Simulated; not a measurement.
# Thickness series of a ZrN/ZnO/HfB2 junction, part 5 of 6

Aim: the conductance of ZrN/ZnO/HfB2 junctions as the barrier thickens. The lower electrode is ZrN rock salt(111), the upper one HfB2 AlB2(0001); the barrier is ZnO wurtzite(0001) (whole bilayers). In the first transport cell, after relaxation, the nearest pair of electrode and barrier is Zr–O at 2.08 Å, along the normal, at the lower face and B–Zn at 2.78 Å, at a slant, at the upper one. All share a net of side 3.271 Å, which strains the lower electrode by +0.6 %, the upper one by +3.8 % and the barrier by -0.6 %, against typed lattice constants near PBE's. The first steps treat the bulk electrodes alone.

PBE DFT, plane waves, PAW files (the session's first sound run).

So far, transmission at the Fermi level (a spin, zone mean): step 5 (transmission over a wide range of energy) 0.0299; step 6 (conductance on a fine mesh, atomic planes in the barrier 4, gap between the …) 0.0134; step 7 (conductance on a fine mesh, 46 atoms) 0.0220. Also channels of the lower lead: step 5 1.38; step 7 1.39.

## (8) Conductance, atomic planes in the barrier 12, gap between the electrodes 18.33 Å

Level of this step: PBE DFT, plane waves, PAW files; ballistic transmission by layer matching between semi-infinite leads.

System of this step: ZrN/ZnO/HfB2. The cell holds 50 atoms: 8 Zr, 7 N, 6 O, 6 Zn, 16 B and 7 Hf. Its edges and angles: a = 3.271 Å, b = 3.271 Å, c = 74.456 Å, α = 90.0°, β = 90.0°, γ = 120.0°. Regions: left electrode, 15 atoms (8 Zr and 7 N); barrier, 12 atoms (6 O and 6 Zn); right electrode, 23 atoms (16 B and 7 Hf). Vacuum lies along c.

Barrier layers are added or taken out in the middle, and the relaxed faces stay.

Input file input.yaml:

```yaml
crystal:
  lattice:
    - [3.271, 0.0, 0.0]
    - [-1.6355, 2.8327690958, 0.0]
    - [0.0, 0.0, 74.4561582249]
  atoms:
    - { symbol: Zr, position: [0.33333333, 0.66666667, 0.0940150575] }
    - { symbol: "N", position: [0.66666667, 0.33333333, 0.1117315301] }
    - { symbol: Zr, position: [0.0, 0.0, 0.1294480027] }
    - { symbol: "N", position: [0.33333333, 0.66666667, 0.1471644753] }
    - { symbol: Zr, position: [0.66666667, 0.33333333, 0.1648809479] }
    - { symbol: "N", position: [0.0, 0.0, 0.1825974205] }
    - { symbol: Zr, position: [0.33333333, 0.66666667, 0.200313893] }
    - { symbol: "N", position: [0.66666667, 0.33333333, 0.2180303656] }
    - { symbol: Zr, position: [0.0, 0.0, 0.2357468382] }
    - { symbol: "N", position: [0.33333333, 0.66666667, 0.2534633108] }
    - { symbol: Zr, position: [0.66666667, 0.33333333, 0.2711797834] }
    - { symbol: "N", position: [0.0, 0.0, 0.288896256] }
    - { symbol: Zr, position: [0.33333333, 0.66666667, 0.3066127286] }
    - { symbol: "N", position: [0.66666667, 0.33333333, 0.3243292011] }
    - { symbol: Zr, position: [0.0, 0.0, 0.3395109725] }
    - { symbol: O, position: [0.0, 0.0, 0.3674346525] }
    - { symbol: Zn, position: [0.33333333, 0.66666667, 0.3771179437] }
    - { symbol: O, position: [0.33333333, 0.66666667, 0.403132917] }
    - { symbol: Zn, position: [0.0, 0.0, 0.4131010183] }
    - { symbol: O, position: [0.0, 0.0, 0.4392436255] }
    - { symbol: Zn, position: [0.33333333, 0.66666667, 0.4490996274] }
    - { symbol: O, position: [0.33333333, 0.66666667, 0.4753167802] }
    - { symbol: Zn, position: [0.0, 0.0, 0.4852848815] }
    - { symbol: O, position: [0.0, 0.0, 0.5114274888] }
    - { symbol: Zn, position: [0.33333333, 0.66666667, 0.5212834907] }
    - { symbol: O, position: [0.33333333, 0.66666667, 0.5475006435] }
    - { symbol: Zn, position: [0.0, 0.0, 0.5582162425] }
    - { symbol: B, position: [0.33333333, 0.66666667, 0.5858550744] }
    - { symbol: B, position: [0.66666667, 0.33333333, 0.5856413391] }
    - { symbol: Hf, position: [0.0, 0.0, 0.6079550479] }
    - { symbol: B, position: [0.33333333, 0.66666667, 0.6308804244] }
    - { symbol: B, position: [0.66666667, 0.33333333, 0.6308804244] }
    - { symbol: Hf, position: [0.0, 0.0, 0.6538058009] }
    - { symbol: B, position: [0.33333333, 0.66666667, 0.6767311774] }
    - { symbol: B, position: [0.66666667, 0.33333333, 0.6767311774] }
    - { symbol: Hf, position: [0.0, 0.0, 0.6996565539] }
    - { symbol: B, position: [0.33333333, 0.66666667, 0.7225819304] }
    - { symbol: B, position: [0.66666667, 0.33333333, 0.7225819304] }
    - { symbol: Hf, position: [0.0, 0.0, 0.7455073069] }
    - { symbol: B, position: [0.33333333, 0.66666667, 0.7684326834] }
    - { symbol: B, position: [0.66666667, 0.33333333, 0.7684326834] }
    - { symbol: Hf, position: [0.0, 0.0, 0.7913580599] }
    - { symbol: B, position: [0.33333333, 0.66666667, 0.8142834364] }
    - { symbol: B, position: [0.66666667, 0.33333333, 0.8142834364] }
    - { symbol: Hf, position: [0.0, 0.0, 0.8372088129] }
    - { symbol: B, position: [0.33333333, 0.66666667, 0.8601341894] }
    - { symbol: B, position: [0.66666667, 0.33333333, 0.8601341894] }
    - { symbol: Hf, position: [0.0, 0.0, 0.883059566] }
    - { symbol: B, position: [0.33333333, 0.66666667, 0.9059849425] }
    - { symbol: B, position: [0.66666667, 0.33333333, 0.9059849425] }
kpoints:
  mp_grid: { grid: [12, 12, 1] }
scf:
  occupations: { method: fermi_dirac, width: 0.1 }
  max_iter: 150
hamiltonian:
  xc: pbe
output:
  transmission:
    kmesh: [30, 30]
    e_range: [-0.26, 0.27]
    de: 0.0375
    leads: [[6, 8], [38, 41]]
```

On the command line:

```console
$ dft run input.yaml --threads 4 --pin off --max-ram 10240MiB --backend cpu --events-out ev --progress --plain --runs-dir out
```

Numbers of over 12 decimals in the logs are rounded to 6 here.

What it wrote:

```text
[...]
Crystal: 50 atoms, lattice volume = 689.910 Å³
Basis set: ecut = 420 eV, 13749 PW (Γ)
Bands: 285, of which v1, the nominal top of the filled ones, is band 235 counted from 1 (234 counted from 0)
Symmetry: 6 space group operations
[...]
k-points: 19 of 144 (time reversal used)
[...]
channels       : 1.393333e0 a spin
[...]
slowest decay  : 0.2927 /Å at (0.3333, 0.3333)
[...]
filled         : 110.5 meV under the level at which it is neutral
    channels       : 2.766667e-1 a spin
[...]
slowest decay  : 0.0312 /Å at (0.3333, 0.1667)
  junction   : crystal 0 to crystal 1, 17.40 to 53.65 Å
    transmission   : 2.076876e-2 a spin
[...]
resistance     : 7.4758e-2 Ω µm² beyond half of each lead's own
[key lines of the parts left out:]
SCF converged after 12 iterations
Free energy (F): -172064.369355 eV
Fermi energy:    12.036859 eV
```

Wall time 5.9 min (4 threads of Arm Neoverse V2, shared host); peak memory 5.5 GiB; 22 min of CPU time.

G = 1.3e13 S/m² (1/G = 0.0774 Ω µm²), 0.70 times the step before of this kind, a change inside the error estimates. The largest error estimate is 82 %, from the leads' potential steps. In the worse lead the potential repeats within 43 meV, which the program flags as too much for a lead, so G carries that doubt.

## (9) Comparing the runs

Times are for 4 threads of Arm Neoverse V2, shared host. The runs compared:

| no. | gap between the electrodes (Å) | junction conductance (S/m²) | resistance-area product beyond the leads (Ω um²) | time | memory (GiB) |
| --- | --- | --- | --- | --- | --- |
| 1 | 7.58 | 1.18e13 | 0.08184 | 4.1 min | 4.2 |
| 2 | 12.96 | 1.84e13 | 0.05172 | 5 min | 4.8 |
| 3 | 18.33 | 1.29e13 | 0.07476 | 5.9 min | 5.5 |

The runs together. Table of transmission, zone mean by energy, zero at the Fermi level:

| energy (eV) | 7.58 | 12.96 | 18.33 |
| --- | --- | --- | --- |
| -0.260 | 0.0109 | 0.00507 | 0.00744 |
| -0.223 | 0.0122 | 0.00769 | 0.00825 |
| -0.185 | 0.0154 | 0.0118 | 0.00787 |
| -0.147 | 0.0147 | 0.0133 | 0.0158 |
| -0.110 | 0.0145 | 0.0211 | 0.0151 |
| -0.072 | 0.0158 | 0.0174 | 0.0126 |
| -0.035 | 0.0115 | 0.0171 | 0.0113 |
| 0.003 | 0.0134 | 0.0220 | 0.0208 |
| 0.040 | 0.0152 | 0.0269 | 0.0166 |
| 0.077 | 0.0168 | 0.0304 | 0.0149 |
| 0.115 | 0.0173 | 0.0308 | 0.0126 |
| 0.152 | 0.0172 | 0.0288 | 0.0102 |
| 0.190 | 0.0182 | 0.0284 | 0.00933 |
| 0.228 | 0.0213 | 0.0294 | 0.0104 |
| 0.265 | 0.0194 | 0.0320 | 0.00931 |

## (10) Fit against thickness

This step: Fit of the logarithm of the conductance against the barrier's thickness, from PBE DFT, plane waves, PAW files.

No new run: the logarithm is fitted against the thickness.

Numbers from this step:

- decay constant of the conductance: -0.01 Å⁻¹
- r.m.s. misfit of ln G: 0.19

From the end points alone, β = ln(1.18e+13 / 1.29e+13) / 10.75 Å = -0.09 / 10.75 Å = -0.01 Å⁻¹. One end point carries an error estimate of 82 %; a factor of 1.8 on it would move β by 0.06 Å⁻¹.

## (11) A repeat with changed settings, 46 atoms

This step: PBE DFT, plane waves, PAW files; ballistic transmission by layer matching between semi-infinite leads; changed: output.transmission.kmesh = [9, 9].

System of this step: ZrN/ZnO/HfB2. The cell holds 46 atoms: 8 Zr, 7 N, 4 O, 4 Zn, 16 B and 7 Hf. Cell: a = 3.271 Å, b = 3.271 Å, c = 69.082 Å, α = 90.0°, β = 90.0°, γ = 120.0°. Regions: left electrode, 15 atoms (8 Zr and 7 N); barrier, 8 atoms (4 O and 4 Zn); right electrode, 23 atoms (16 B and 7 Hf). Vacuum lies along c.

It is meant to test whether the mesh across the current is converged. Where the input is shown as a difference, that is against the step before, not the twin.

Input file input.yaml:

```yaml
crystal:
  lattice:
    - [3.271, 0.0, 0.0]
    - [-1.6355, 2.8327690958, 0.0]
    - [0.0, 0.0, 69.0816250788]
  atoms:
    - { symbol: Zr, position: [0.33333333, 0.66666667, 0.1013294055] }
    - { symbol: "N", position: [0.66666667, 0.33333333, 0.1204242152] }
    - { symbol: Zr, position: [0.0, 0.0, 0.1395190249] }
    - { symbol: "N", position: [0.33333333, 0.66666667, 0.1586138347] }
    - { symbol: Zr, position: [0.66666667, 0.33333333, 0.1777086444] }
    - { symbol: "N", position: [0.0, 0.0, 0.1968034541] }
    - { symbol: Zr, position: [0.33333333, 0.66666667, 0.2158982638] }
    - { symbol: "N", position: [0.66666667, 0.33333333, 0.2349930735] }
    - { symbol: Zr, position: [0.0, 0.0, 0.2540878832] }
    - { symbol: "N", position: [0.33333333, 0.66666667, 0.273182693] }
    - { symbol: Zr, position: [0.66666667, 0.33333333, 0.2922775027] }
    - { symbol: "N", position: [0.0, 0.0, 0.3113723124] }
    - { symbol: Zr, position: [0.33333333, 0.66666667, 0.3304671221] }
    - { symbol: "N", position: [0.66666667, 0.33333333, 0.3495619318] }
    - { symbol: Zr, position: [0.0, 0.0, 0.3659248412] }
    - { symbol: O, position: [0.0, 0.0, 0.3960209765] }
    - { symbol: Zn, position: [0.33333333, 0.66666667, 0.4064576254] }
    - { symbol: O, position: [0.33333333, 0.66666667, 0.434496557] }
    - { symbol: Zn, position: [0.0, 0.0, 0.4452401741] }
    - { symbol: O, position: [0.0, 0.0, 0.4734166697] }
    - { symbol: Zn, position: [0.33333333, 0.66666667, 0.484039466] }
    - { symbol: O, position: [0.33333333, 0.66666667, 0.5122963068] }
    - { symbol: Zn, position: [0.0, 0.0, 0.5238455767] }
    - { symbol: B, position: [0.33333333, 0.66666667, 0.5536347028] }
    - { symbol: B, position: [0.66666667, 0.33333333, 0.5534043389] }
    - { symbol: Hf, position: [0.0, 0.0, 0.5774540487] }
    - { symbol: B, position: [0.33333333, 0.66666667, 0.6021630138] }
    - { symbol: B, position: [0.66666667, 0.33333333, 0.6021630138] }
    - { symbol: Hf, position: [0.0, 0.0, 0.6268719788] }
    - { symbol: B, position: [0.33333333, 0.66666667, 0.6515809439] }
    - { symbol: B, position: [0.66666667, 0.33333333, 0.6515809439] }
    - { symbol: Hf, position: [0.0, 0.0, 0.676289909] }
    - { symbol: B, position: [0.33333333, 0.66666667, 0.700998874] }
    - { symbol: B, position: [0.66666667, 0.33333333, 0.700998874] }
    - { symbol: Hf, position: [0.0, 0.0, 0.7257078391] }
    - { symbol: B, position: [0.33333333, 0.66666667, 0.7504168041] }
    - { symbol: B, position: [0.66666667, 0.33333333, 0.7504168041] }
    - { symbol: Hf, position: [0.0, 0.0, 0.7751257692] }
    - { symbol: B, position: [0.33333333, 0.66666667, 0.7998347343] }
    - { symbol: B, position: [0.66666667, 0.33333333, 0.7998347343] }
    - { symbol: Hf, position: [0.0, 0.0, 0.8245436993] }
    - { symbol: B, position: [0.33333333, 0.66666667, 0.8492526644] }
    - { symbol: B, position: [0.66666667, 0.33333333, 0.8492526644] }
    - { symbol: Hf, position: [0.0, 0.0, 0.8739616294] }
    - { symbol: B, position: [0.33333333, 0.66666667, 0.8986705945] }
    - { symbol: B, position: [0.66666667, 0.33333333, 0.8986705945] }
kpoints:
  mp_grid: { grid: [12, 12, 1] }
scf:
  occupations: { method: fermi_dirac, width: 0.1 }
  max_iter: 150
hamiltonian:
  xc: pbe
output:
  transmission:
    kmesh: [9, 9]
    e_range: [-2, 3]
    de: 0.1
    leads: [[6, 8], [34, 37]]
  dos: { projected: true, e_range: [-6, 5], de: 0.05 }
  write_potential: true
  write_density: true
  volumetric_format: npy
```

What it wrote:

```text
[...]
Crystal: 46 atoms, lattice volume = 640.109 Å³
Basis set: ecut = 420 eV, 12735 PW (Γ)
Bands: 263, of which v1, the nominal top of the filled ones, is band 217 counted from 1 (216 counted from 0)
Symmetry: 6 space group operations
[...]
k-points: 19 of 144 (time reversal used)
[...]
SCF iter   1: F=—  HF=-164291.240087 eV  |F-HF|=—  |Δ(HF+E_count)|=         —  Δρ=9.85e-3  dr2=7.44e1  ethr=1.77e-3  ⟨swp⟩=8.3  Hψ=22713  notcnv=0  defer=73
[...]
SCF iter  12: F=-164290.716604 eV  HF=-164290.716604 eV  |F-HF|=5.71e-8  |Δ(HF+E_count)|=   1.14e-8  Δρ=1.59e-6  dr2=7.35e-8  ethr=2.31e-11  ⟨swp⟩=20.9  Hψ=22115  notcnv=0
SCF 1 converged in 12 iterations: F = -164290.716604 eV  dr2 = 7.35e-8
[...]
transmission: 70 of 684 steps passed
transmission: 139 of 684 steps passed
[...]
transmission: 684 of 684 steps passed
[...]
SCF converged after 12 iterations
Free energy (F): -164290.716604 eV
[...]
Internal energy: -164290.333010 eV  (E = F + TS)
E sigma→0 (E₀):  -164290.524807 eV
Entropy (-TS):   -0.383594 eV (-8.339 meV/atom)
Fermi energy:    12.372462 eV
[...]
--- Band table (eV; the first three rows and the last of 19) ---
  k-point 0: bands = [... 213 lower, 12.2412, 12.2563, 12.2963, 12.2963, 12.3804, 12.5505, 12.6058, 12.6058, ... 42 higher]
  k-point 1: bands = [... 213 lower, 12.2359, 12.3813, 12.4013, 12.4996, 12.5436, 12.6163, 12.6445, 12.8276, ... 42 higher]
  k-point 2: bands = [... 213 lower, 11.8060, 12.0119, 12.4526, 12.4792, 12.6264, 12.7219, 12.8428, 12.8681, ... 42 higher]
  k-point 18: bands = [... 213 lower, 12.3265, 12.5133, 12.7431, 12.7431, 12.8813, 12.9685, 13.0485, 13.1715, ... 42 higher]
--- Transmission ---
  basis      : 85 plane waves across, 57 finite elements along
  points     : 12, standing for a mesh of 9 x 9
[...]
channels       : 1.370370e0 a spin
[...]
slowest decay  : 0.2934 /Å at (0.3333, 0.3333)
[...]
channels       : 3.333333e-1 a spin
[...]
slowest decay  : 0.0612 /Å at (0.3333, 0.2222)
  junction   : crystal 0 to crystal 1, 17.40 to 48.58 Å
    transmission   : 1.126264e-2 a spin
[...]
```

Elapsed: 4.7 min, on 4 threads; peak memory 5.7 GiB.

Residual by cycle:

cycle, log10 residual and a bar from the least value:
```
        1        1.9 ##############################
        2        1.5 #############################
        3        0.2 ########################
        4       -1.9 ##################
        5       -2.3 ################
        6       -2.9 ##############
        7       -4.3 #########
        8       -4.8 ########
        9       -5.3 ######
       10       -5.9 ####
       11       -6.6 ##
       12       -7.1
```

The run finished with changed settings (output.transmission.kmesh = [9, 9]); it serves as a test.

The transmission at the Fermi level, both spins, is 0.0225 against 0.0597 in the twin: a change of -62 %.

The two runs compared:

| quantity | this run | sound run | difference |
| --- | --- | --- | --- |
| transmission at the Fermi level (a spin, zone mean) | 0.011263 | 0.029850 | -0.0186 |
| channels of the lower lead | 1.3704 | 1.375 | -0.00463 |
| channels of the upper lead | 0.33333 | 0.27083 | 0.0625 |

One result that differs is the transmission at the Fermi level (a spin, zone mean), 0.0113 against 0.0299.

[end of part 5 of 6]

[Logs are printed without paths, hosts, clocks, repeated set-up lines and the standing remarks that a program may print on its own settings, such as how far it seeks lower states.]

[Hosts, paths, dates, database ids (printed as entryN), source tags and the programs' standing remarks are cut or masked in the printed files.]
